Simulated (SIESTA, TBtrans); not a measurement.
# Green-function transport: methylbenzenedithiolate between adatoms on two Al(111) faces, 3 x 3 cell, part 2 of 2

Aim: how much does the transmission of methylbenzenedithiolate between adatoms on two Al(111) faces, 3 x 3 cell hang on the level of theory, and what does each level cost? The current runs along the third cell vector; the first and last atoms are layers of the leads.

SIESTA 5.4.2 and TBtrans 5.4.2; PBE, numerical atomic orbitals (DZP), PseudoDojo norm-conserving files converted to PSML; other levels are named step by step (the session's first sound run).

So far. Step 2 (The electrode): SIESTA lists orbital radii in bohr. The longest on the lead's atoms, 7.97 bohr, is 4.22 Å, so two such orbitals overlap up to 8.43 Å; the nearest atoms of layers two apart are 9.47 Å apart. The projectors of the pseudopotentials let the Hamiltonian reach a little farther than the overlap. Step 3 (The junction at zero bias, case PBE, DZP): This run is periodic; the leads' self-energies come in only at the next step.

**4. T(E) at 0 V, case PBE, DZP**

This step: PBE, numerical atomic orbitals (DZP), PseudoDojo norm-conserving files converted to PSML; Hamiltonian of the periodic cell between leads' self-energies (TBtrans 5.4.2).

With the Hamiltonian fixed, the transmission follows on an energy grid along the real axis; no further self-consistency is needed.

TBT.fdf

```
TS.Voltage 0 eV
TBT.HS DEV.TSHS
%block TBT.k
  4 0 0 0.0
  0 4 0 0.0
  0 0 1 0.0
%endblock TBT.k
%block TBT.Contour.line
  from -1.02 eV to 1.02 eV
  delta 0.04 eV
  method mid-rule
%endblock TBT.Contour.line
TBT.T.Bulk true
TBT.DOS.Gf true
TBT.T.Eig 3
TBT.Elecs.Eta 0.0001 eV
%include DEV.fdf
```

Launch:

```
$ OMP_NUM_THREADS=1 mpirun -n 4 tbtrans TBT.fdf > dzp.tbt0.out
```

The program printed:

```text
[set-up: chosen lines alone; mixer, timer, moment and ruler lines and repeats of a warning are left out throughout]
                           *  WELCOME TO TBtrans  *
reinit: Reading from file TBT.fdf
reinit: System Label: DEV
tbt: Number of transport k-points = 10
tbt: Electronic temperature (reference)             =  300.0000 K
tbt: No applied bias
tbt:           >> Electrodes <<
tbt: >> Left
tbt:   Chemical shift                               =    0.000000 eV
tbt:   Electronic temperature                       =  300.000000 K
tbt:   Electrode self-energy imaginary Eta          =  0.1000E-03 eV
tbt: >> Right
tbt:   Chemical shift                               =    0.000000 eV
tbt:   Electronic temperature                       =  300.000000 K
tbt:   Electrode self-energy imaginary Eta          =  0.1000E-03 eV
ts:              >> TBtrans contour <<
 Left principal cell is extending out with 3456 elements:
    Atom 19 connects with atom 2
    Orbital 245 connects with orbital 24
    Hamiltonian value: |H(245,17574)|@R=2 =  0.108E-06 eV
    Overlap          :  S(245,17574)|@R=2 =   0.00
 Right principal cell is extending out with 3456 elements:
    Atom 2 connects with atom 19
    Orbital 24 connects with orbital 245
    Hamiltonian value: |H(24,26570)|@R=-2 =  0.108E-06 eV
    Overlap          :  S(24,26570)|@R=-2 =   0.00
Region (35): [A]-device
  [ 28 -- 62 ]
  [ 1 -- 27 ]
  [ 28 -- 34 ]
  [ 63 -- 89 ]
  [ 43 -- 62 ]
Region (3): [TRI] device region
tbt: [memory] sum of electrode and sparse: 74.207 MB
tbt: Estimated file size of DEV.TBT.nc: 2.182 MB
[...]
Currents (ensure entire Fermi function window):
Left -> Right, V [V] / I [A]:  0.00000     V /  0.00000     A
Left -> Right, V [V] / P [W]:  0.00000     V /  0.00000     W
```

Wall time 10 min (4 MPI ranks of Arm Neoverse V1, shared host); peak memory 0.61 GiB.

Numbers from this step:

- transmission at the Fermi level: 0.03486
- open channels of the lead: 12.06
- conductance: 0.03941 G₀

One spin. Transmission against energy, zero at the Fermi level:

energy (eV), transmission and a bar from the least value:
```
   -1.000      0.197 ##############################
   -0.920      0.162 ########################
   -0.880      0.150 ######################
   -0.800      0.130 ##################
   -0.720      0.113 ###############
   -0.640      0.097 ############
   -0.600      0.088 ##########
   -0.520      0.073 ########
   -0.440      0.083 #########
   -0.360      0.048 ###
   -0.320      0.046 ###
   -0.240      0.045 ###
   -0.160      0.045 ###
   -0.120      0.047 ###
   -0.080      0.061 ######
   -0.040      0.046 ###
    0.000      0.035 #
    0.040      0.035 #
    0.120      0.036 #
    0.160      0.037 #
    0.240      0.038 #
    0.320      0.041 ##
    0.360      0.040 ##
    0.440      0.031 
    0.520      0.030 
    0.600      0.032 
    0.640      0.033 #
    0.720      0.034 #
    0.800      0.035 #
    0.880      0.035 #
    0.920      0.035 #
    1.000      0.035 #
```

At the mean Fermi level; k in fractions of b1, b2. Transmission by k:

| k1 | k2 | weight | t |
| --- | --- | --- | --- |
| -0.25 | -9.81e-18 | 0.125 | 0.03683 |
| 0 | 0 | 0.0625 | 0.05926 |
| 0.5 | 1.96e-17 | 0.0625 | 0.01184 |
| -0.25 | 0.25 | 0.125 | 0.05434 |
| 0 | 0.25 | 0.125 | 0.03313 |
| 0.25 | 0.25 | 0.125 | 0.02935 |
| 0.5 | 0.25 | 0.125 | 0.04287 |
| -0.25 | 0.5 | 0.125 | 0.04436 |
| 0 | 0.5 | 0.0625 | 0.001726 |
| 0.5 | 0.5 | 0.0625 | 0.003219 |

One spin. Open channels of the lead against energy, zero at the Fermi level:

energy (eV), open channels of the lead and a bar from the least value:
```
   -1.000       11.3 ###
   -0.960       11.3 ###
   -0.880       12.1 ########
   -0.840       12.1 ########
   -0.800       12.1 ########
   -0.720       11.3 ###
   -0.680       11.3 ###
   -0.640       11.3 ###
   -0.560       11.7 #####
   -0.520       10.9 
   -0.440       10.9 
   -0.400       10.9 
   -0.360       10.9 
   -0.280       10.9 
   -0.240       11.7 #####
   -0.200       12.4 ###########
   -0.120       11.7 #####
   -0.080       11.7 #####
   -0.040       12.1 ########
    0.000       12.1 ########
    0.040       12.1 ########
    0.080       12.1 ########
    0.120       11.3 ###
    0.200       11.7 #####
    0.240       12.4 ###########
    0.280       12.4 ###########
    0.360       12.1 ########
    0.400       12.1 ########
    0.440       12.1 ########
    0.520       12.4 ###########
    0.560       12.4 ###########
    0.640       12.4 ###########
    0.680       12.4 ###########
    0.720       12.4 ###########
    0.800       13.9 ######################
    0.840       13.9 ######################
    0.880       14.7 ###########################
    0.960       14.7 ###########################
    1.000       15.1 ##############################
```

Table of eigenchannel transmission by energy, zero at the Fermi level:

| energy (eV) | channel 1 | channel 2 | channel 3 |
| --- | --- | --- | --- |
| -1.000 | 0.196 | 4.8e-4 | 3.3e-4 |
| -0.920 | 0.162 | 4.8e-4 | 3.0e-4 |
| -0.880 | 0.149 | 4.8e-4 | 2.8e-4 |
| -0.800 | 0.130 | 4.9e-4 | 2.5e-4 |
| -0.720 | 0.113 | 5.0e-4 | 2.0e-4 |
| -0.640 | 0.0966 | 5.2e-4 | 1.6e-4 |
| -0.600 | 0.0869 | 5.1e-4 | 1.5e-4 |
| -0.520 | 0.0728 | 4.9e-4 | 1.3e-4 |
| -0.440 | 0.0819 | 5.1e-4 | 1.3e-4 |
| -0.360 | 0.0474 | 4.5e-4 | 7.6e-5 |
| -0.320 | 0.0451 | 4.4e-4 | 6.9e-5 |
| -0.240 | 0.0441 | 4.5e-4 | 5.9e-5 |
| -0.160 | 0.0443 | 4.7e-4 | 5.4e-5 |
| -0.120 | 0.0468 | 4.9e-4 | 5.3e-5 |
| -0.040 | 0.0454 | 4.7e-4 | 5.3e-5 |
| 0.000 | 0.0344 | 4.2e-4 | 5.0e-5 |
| 0.040 | 0.0342 | 4.9e-4 | 4.6e-5 |
| 0.120 | 0.0353 | 4.9e-4 | 4.8e-5 |
| 0.160 | 0.0365 | 5.1e-4 | 5.4e-5 |
| 0.240 | 0.0372 | 5.8e-4 | 7.0e-5 |
| 0.320 | 0.0404 | 6.5e-4 | 8.6e-5 |
| 0.360 | 0.0392 | 6.4e-4 | 7.7e-5 |
| 0.440 | 0.0305 | 6.1e-4 | 8.7e-5 |
| 0.520 | 0.0288 | 6.6e-4 | 9.4e-5 |
| 0.600 | 0.0309 | 7.5e-4 | 1.2e-4 |
| 0.640 | 0.0317 | 7.8e-4 | 1.3e-4 |
| 0.720 | 0.0330 | 8.1e-4 | 1.6e-4 |
| 0.800 | 0.0340 | 8.4e-4 | 1.9e-4 |
| 0.880 | 0.0334 | 8.5e-4 | 2.1e-4 |
| 0.920 | 0.0335 | 8.8e-4 | 2.3e-4 |
| 1.000 | 0.0342 | 9.4e-4 | 2.6e-4 |

The conductance is 0.0394 G0. That is a thermal mean; T at the Fermi level itself gives 0.0349 G0, and T(E) is not smooth near it. The largest eigenchannels at the Fermi level pass 0.034 and 4.2e-4 (means over the transverse mesh). By hand: With G0 = 2e²/h = 77.48 µS, G = 0.0394 × 77.48 µS = 3.05 µS, a resistance of 327 kΩ a cell.

**5. Self-consistent junction, 0 V, case basis SZP**

This step: PBE, numerical atomic orbitals (SZP), PseudoDojo norm-conserving files converted to PSML; periodic run of the junction (SIESTA 5.4.2).

Changed here: basis SZP. A smaller basis is cheaper as a rule and a larger one more complete; the conductance shows what that is worth. The electrode was run again at this level first.

DEV.fdf

```
SystemLabel DEV
NumberOfAtoms 89
NumberOfSpecies 4
%block ChemicalSpeciesLabel
  1 13 Al
  2 16 S
  3 6 C
  4 1 H
%endblock ChemicalSpeciesLabel
LatticeConstant 1.0 Ang
%block LatticeVectors
  8.570134 0.000000 0.000000
  4.285067 7.421954 0.000000
  0.000000 0.000000 29.609439
%endblock LatticeVectors
AtomicCoordinatesFormat Ang
%block AtomicCoordinatesAndAtomicSpecies
  0.000000 0.000000 1.166248 1
  1.428356 2.473985 1.166248 1
  2.856711 4.947969 1.166248 1
  2.856711 0.000000 1.166248 1
  4.285067 2.473985 1.166248 1
  5.713423 4.947969 1.166248 1
  5.713423 0.000000 1.166248 1
  7.141778 2.473985 1.166248 1
  8.570134 4.947969 1.166248 1
  1.428356 0.824662 3.498743 1
  2.856711 3.298646 3.498743 1
  4.285067 5.772631 3.498743 1
  4.285067 0.824662 3.498743 1
  5.713423 3.298646 3.498743 1
  7.141778 5.772631 3.498743 1
  7.141778 0.824662 3.498743 1
  8.570134 3.298646 3.498743 1
  9.998490 5.772631 3.498743 1
  2.856711 1.649323 5.831238 1
  4.285067 4.123308 5.831238 1
  5.713423 6.597292 5.831238 1
  5.713423 1.649323 5.831238 1
  7.141778 4.123308 5.831238 1
  8.570134 6.597292 5.831238 1
  8.570134 1.649323 5.831238 1
  9.998490 4.123308 5.831238 1
  11.426846 6.597292 5.831238 1
  4.285067 2.473985 7.930483 1
  5.996181 2.262219 9.296906 2
  5.987174 2.194139 11.074385 3
  4.142154 1.075043 11.217610 4
  7.843174 3.266290 11.261101 4
  4.957372 1.549653 11.757735 3
  7.033769 2.773576 11.797599 3
  4.968275 1.497414 13.153937 3
  7.059219 2.729292 13.204280 3
  8.925336 3.820197 13.231893 4
  4.157550 0.981591 13.663963 4
  6.008658 2.087224 13.884813 3
  8.212109 3.368816 13.930121 3
  8.758118 2.621657 14.514900 4
  7.854641 4.166134 14.589559 4
  5.951103 1.973372 15.667275 2
  4.285067 2.473985 17.013966 1
  1.428356 0.824662 19.113211 1
  2.856711 3.298646 19.113211 1
  4.285067 5.772631 19.113211 1
  4.285067 0.824662 19.113211 1
  5.713423 3.298646 19.113211 1
  7.141778 5.772631 19.113211 1
  7.141778 0.824662 19.113211 1
  8.570134 3.298646 19.113211 1
  9.998490 5.772631 19.113211 1
  2.856711 1.649323 21.445707 1
  4.285067 4.123308 21.445707 1
  5.713423 6.597292 21.445707 1
  5.713423 1.649323 21.445707 1
  7.141778 4.123308 21.445707 1
  8.570134 6.597292 21.445707 1
  8.570134 1.649323 21.445707 1
  9.998490 4.123308 21.445707 1
  11.426846 6.597292 21.445707 1
  0.000000 0.000000 23.778202 1
  1.428356 2.473985 23.778202 1
  2.856711 4.947969 23.778202 1
  2.856711 0.000000 23.778202 1
  4.285067 2.473985 23.778202 1
  5.713423 4.947969 23.778202 1
  5.713423 0.000000 23.778202 1
  7.141778 2.473985 23.778202 1
  8.570134 4.947969 23.778202 1
  1.428356 0.824662 26.110697 1
  2.856711 3.298646 26.110697 1
  4.285067 5.772631 26.110697 1
  4.285067 0.824662 26.110697 1
  5.713423 3.298646 26.110697 1
  7.141778 5.772631 26.110697 1
  7.141778 0.824662 26.110697 1
  8.570134 3.298646 26.110697 1
  9.998490 5.772631 26.110697 1
  2.856711 1.649323 28.443192 1
  4.285067 4.123308 28.443192 1
  5.713423 6.597292 28.443192 1
  5.713423 1.649323 28.443192 1
  7.141778 4.123308 28.443192 1
  8.570134 6.597292 28.443192 1
  8.570134 1.649323 28.443192 1
  9.998490 4.123308 28.443192 1
  11.426846 6.597292 28.443192 1
%endblock AtomicCoordinatesAndAtomicSpecies
XC.Functional GGA
XC.Authors PBE
PAO.BasisSize SZP
PAO.EnergyShift 0.01 Ry
PAO.SplitNorm 0.15
Mesh.Cutoff 250 Ry
ElectronicTemperature 300 K
Spin non-polarized
MaxSCFIterations 200
SCF.MustConverge true
SCF.DM.Tolerance 0.0001
SCF.H.Tolerance 0.001 eV
SCF.Mixer.Method Pulay
SCF.Mixer.Weight 0.05
SCF.Mixer.History 10
WriteMullikenPop 1
%block kgrid.MonkhorstPack
  4 0 0 0.0
  0 4 0 0.0
  0 0 2 0.0
%endblock kgrid.MonkhorstPack
%block TS.Elecs
  Left
  Right
%endblock TS.Elecs
%block TS.Elec.Left
  HS ELEC.TSHS
  chemical-potential Left
  semi-inf-direction -A3
  electrode-position 1
  bulk false
  Eta 0.0001 eV
  Out-of-core true
  tbt.Out-of-core false
%endblock TS.Elec.Left
%block TS.Elec.Right
  HS ELEC.TSHS
  chemical-potential Right
  semi-inf-direction +A3
  electrode-position end -1
  bulk false
  Eta 0.0001 eV
  Out-of-core true
  tbt.Out-of-core false
%endblock TS.Elec.Right
%block TS.ChemPots
  Left
  Right
%endblock TS.ChemPots
%block TS.ChemPot.Left
  mu V/2
  contour.eq
    begin
      C-Left
      T-Left
    end
%endblock TS.ChemPot.Left
%block TS.Contour.C-Left
  part circle
  from -40.0 eV + V/2 to -10 kT + V/2
  points 25
  method g-legendre
%endblock TS.Contour.C-Left
%block TS.Contour.T-Left
  part tail
  from prev to inf
  points 10
  method g-fermi
%endblock TS.Contour.T-Left
%block TS.ChemPot.Right
  mu -V/2
  contour.eq
    begin
      C-Right
      T-Right
    end
%endblock TS.ChemPot.Right
%block TS.Contour.C-Right
  part circle
  from -40.0 eV - V/2 to -10 kT - V/2
  points 25
  method g-legendre
%endblock TS.Contour.C-Right
%block TS.Contour.T-Right
  part tail
  from prev to inf
  points 10
  method g-fermi
%endblock TS.Contour.T-Right
TS.Elecs.Neglect.Principal true
TS.Contours.Eq.Pole 2.5 eV
%block TS.Contours.nEq
  neq
%endblock TS.Contours.nEq
%block TS.Contour.nEq.neq
  part line
  from -|V|/2 - 5 kT to |V|/2 + 5 kT
  delta 0.02 eV
  method mid-rule
%endblock TS.Contour.nEq.neq
SaveElectrostaticPotential true
DM.UseSaveDM true
SolutionMethod diagon
TS.HS.Save true
```

Launch:

```
$ OMP_NUM_THREADS=1 mpirun -n 4 siesta DEV.fdf > szp.scf0.out
```

The program printed:

```text
[...]
initatomlists: Number of atoms, orbitals, and projectors:     89   771  1454
siesta: k-grid: Number of k-points = 23
Attempting to read DM from file... Failed...
InitMesh: MESH = 72 x 72 x 288 = 1492992
[...]
iscf     Eharris(eV)        E_KS(eV)     FreeEng(eV)     dDmax    Ef(eV) dHmax(eV)
[...]
scf:   16    -6463.674315    -6463.674319    -6463.734414  0.000049 -4.586613  0.003872
   scf:   17    -6463.674314    -6463.674317    -6463.734422  0.000122 -4.586805  0.002958
   scf:   18    -6463.674312    -6463.674315    -6463.734424  0.000067 -4.586860  0.002741
   scf:   19    -6463.674308    -6463.674312    -6463.734426  0.000098 -4.586876  0.000935
[...]
SCF Convergence by DM+H criterion
max |DM_out - DM_in|         :     0.0000984883
max |H_out - H_in|      (eV) :     0.0009349059
SCF cycle converged after 19 iterations
siesta:         Total =   -6463.674312
siesta:         Fermi =      -4.586876
dhscf: Vacuum level (max, mean) =    0.501264    0.035762 eV
Job completed
```

The job ended after 7.3 min (4 MPI ranks; peak memory 2 GiB).

This step gave:

| Quantity | Value |
| --- | --- |
| free energy | -6463.7344 eV |
| Fermi energy | -4.587 eV |
| orbitals | 771 |

The largest force on an atom between the electrode layers is 2.3 eV/Å, so this geometry lies well off its minimum at this level.

**6. T(E) at 0 V, case basis SZP**

This step: PBE, numerical atomic orbitals (SZP), PseudoDojo norm-conserving files converted to PSML; Hamiltonian of the periodic cell between leads' self-energies (TBtrans 5.4.2).

TBT.fdf is that of step 4.

Launch:

```
$ OMP_NUM_THREADS=1 mpirun -n 4 tbtrans TBT.fdf > szp.tbt0.out
```

The program printed:

```text
[set-up: chosen lines alone; mixer, timer, moment and ruler lines and repeats of a warning are left out throughout]
                           *  WELCOME TO TBtrans  *
reinit: Reading from file TBT.fdf
reinit: System Label: DEV
tbt: Number of transport k-points = 10
tbt: Electronic temperature (reference)             =  300.0000 K
tbt: No applied bias
tbt:           >> Electrodes <<
tbt: >> Left
tbt:   Chemical shift                               =    0.000000 eV
tbt:   Electronic temperature                       =  300.000000 K
[...]
Overlap          :  S(169,12166)|@R=2 =   0.00
 Right principal cell is extending out with 3456 elements:
    Atom 2 connects with atom 19
    Orbital 16 connects with orbital 169
    Hamiltonian value: |H(16,18394)|@R=-2 =  0.108E-06 eV
    Overlap          :  S(16,18394)|@R=-2 =   0.00
Region (35): [A]-device
  [ 28 -- 62 ]
  [ 1 -- 27 ]
  [ 28 -- 34 ]
  [ 63 -- 89 ]
  [ 43 -- 62 ]
Region (3): [TRI] device region
tbt: [memory] sum of electrode and sparse: 41.983 MB
tbt: Estimated file size of DEV.TBT.nc: 1.523 MB
[...]
Currents (ensure entire Fermi function window):
Left -> Right, V [V] / I [A]:  0.00000     V /  0.00000     A
Left -> Right, V [V] / P [W]:  0.00000     V /  0.00000     W
```

Elapsed: 3.6 min, on 4 MPI ranks; peak memory 0.4 GiB.

Numbers from this step:

```yaml
transmission_at_the_fermi_level: 0.03573
conductance: 0.03905 G₀
```

One spin. The transmission by energy, zero at the Fermi level:

| energy (eV) | transmission |
| --- | --- |
| -1.000 | 0.132 |
| -0.960 | 0.122 |
| -0.880 | 0.109 |
| -0.840 | 0.104 |
| -0.800 | 0.100 |
| -0.720 | 0.0909 |
| -0.680 | 0.0859 |
| -0.640 | 0.0803 |
| -0.560 | 0.0664 |
| -0.520 | 0.0624 |
| -0.440 | 0.0678 |
| -0.400 | 0.0656 |
| -0.360 | 0.0443 |
| -0.280 | 0.0416 |
| -0.240 | 0.0418 |
| -0.200 | 0.0428 |
| -0.120 | 0.0496 |
| -0.080 | 0.0600 |
| -0.040 | 0.0408 |
| 0.000 | 0.0357 |
| 0.040 | 0.0359 |
| 0.080 | 0.0368 |
| 0.120 | 0.0388 |
| 0.200 | 0.0422 |
| 0.240 | 0.0429 |
| 0.280 | 0.0441 |
| 0.320 | 0.0480 |
| 0.360 | 0.0442 |
| 0.400 | 0.0392 |
| 0.440 | 0.0362 |
| 0.520 | 0.0365 |
| 0.560 | 0.0389 |
| 0.640 | 0.0426 |
| 0.680 | 0.0443 |
| 0.720 | 0.0458 |
| 0.800 | 0.0485 |
| 0.840 | 0.0491 |
| 0.880 | 0.0493 |
| 0.960 | 0.0521 |
| 1.000 | 0.0539 |

The conductance is 0.0390 G0, 0.92 % under that of the case PBE, DZP. At the Fermi level one eigenchannel carries it, with T = 0.035 (means over the transverse mesh).

**7. The ladder of levels**

This step: transmission of one junction over levels of basis, functional and code, with cost (SIESTA post-processed).

The levels are set side by side. They share one geometry, unless a row names other leads, so they differ by the settings that each row names.

Times from shared hosts. Ladder, by row:

| level | program | T at E_F, sum over listed spins | conductance (G0) | r.m.s. of T(E) from the first row | core-minutes, all zero-bias steps |
| --- | --- | --- | --- | --- | --- |
| PBE, DZP | TBtrans | 0.03486 | 0.03941 | 0 | 122.1 |
| basis SZP | TBtrans | 0.03573 | 0.03905 | 0.01916 | 45.68 |

1e-10 stands for smaller values and for energies where a level's lead has no channel. Transmission against energy, zero at the Fermi level:

| energy (eV) | PBE, DZP | basis SZP |
| --- | --- | --- |
| -1.000 | 0.197 | 0.132 |
| -0.920 | 0.162 | 0.115 |
| -0.880 | 0.150 | 0.109 |
| -0.800 | 0.130 | 0.100 |
| -0.720 | 0.113 | 0.0909 |
| -0.640 | 0.0973 | 0.0803 |
| -0.600 | 0.0876 | 0.0721 |
| -0.520 | 0.0735 | 0.0624 |
| -0.440 | 0.0825 | 0.0678 |
| -0.360 | 0.0480 | 0.0443 |
| -0.320 | 0.0456 | 0.0420 |
| -0.240 | 0.0446 | 0.0418 |
| -0.160 | 0.0448 | 0.0437 |
| -0.120 | 0.0473 | 0.0496 |
| -0.080 | 0.0606 | 0.0600 |
| -0.040 | 0.0459 | 0.0408 |
| 0.000 | 0.0349 | 0.0357 |
| 0.040 | 0.0348 | 0.0359 |
| 0.120 | 0.0358 | 0.0388 |
| 0.160 | 0.0371 | 0.0408 |
| 0.240 | 0.0379 | 0.0429 |
| 0.320 | 0.0412 | 0.0480 |
| 0.360 | 0.0400 | 0.0442 |
| 0.440 | 0.0312 | 0.0362 |
| 0.520 | 0.0295 | 0.0365 |
| 0.600 | 0.0318 | 0.0408 |
| 0.640 | 0.0326 | 0.0426 |
| 0.720 | 0.0340 | 0.0458 |
| 0.800 | 0.0350 | 0.0485 |
| 0.880 | 0.0345 | 0.0493 |
| 0.920 | 0.0346 | 0.0505 |
| 1.000 | 0.0354 | 0.0539 |

**8. Outcome**

```json
{
 "conductance, PBE, DZP": "0.0394 G₀",
 "conductance, basis SZP": "0.0390 G₀"
}
```

In words: The conductance is 0.0394 G0 by PBE, DZP and spans 0.0390 (basis SZP) to 0.0394 G0 (PBE, DZP) over the 2 levels of the ladder counted here; side tests aren't counted. So the choice hardly matters here. Among rungs that give a conductance the cost spans 46 to 122 core-minutes on shared hosts, where costs within about 30 % count as alike and the number of cycles enters too; among the ladder's rungs the cheapest within 10 % of the conductance by PBE, DZP is basis SZP, a match at the Fermi level that need not hold over the whole curve. The geometry stands as built, unrelaxed; at zero bias the first case bears forces up to 1.2 eV/Å on atoms away from the electrode layers. Semilocal functionals misplace molecular levels, as a rule towards the Fermi level. The lower face lies in the electrode layer itself, so the junction's own Hamiltonian is kept there and the leads enter by their self-energies alone. In the case PBE, DZP T(E) doesn't run one way near the Fermi level; it lies from 0.035 to 0.061 within 0.08 eV. The transverse mesh and the energy step were not refined, so the conductance is not shown to be converged. Of the session's 7 records, 1 is not shown: repeated electrode runs and relaxations, cycles of the same form as earlier ones, some side tests of settings, or summaries that rest on unsound runs.

[Logs are printed without paths, hosts, clocks, repeated set-up lines and the standing remarks that a program may print on its own settings, such as how far it seeks lower states.]

[Hosts, paths, dates, database ids (printed as entryN), source tags and the programs' standing remarks are cut or masked in the printed files.]

[The hand estimate by Mott's formula is printed only where it lies within 25 % of the full integral.]
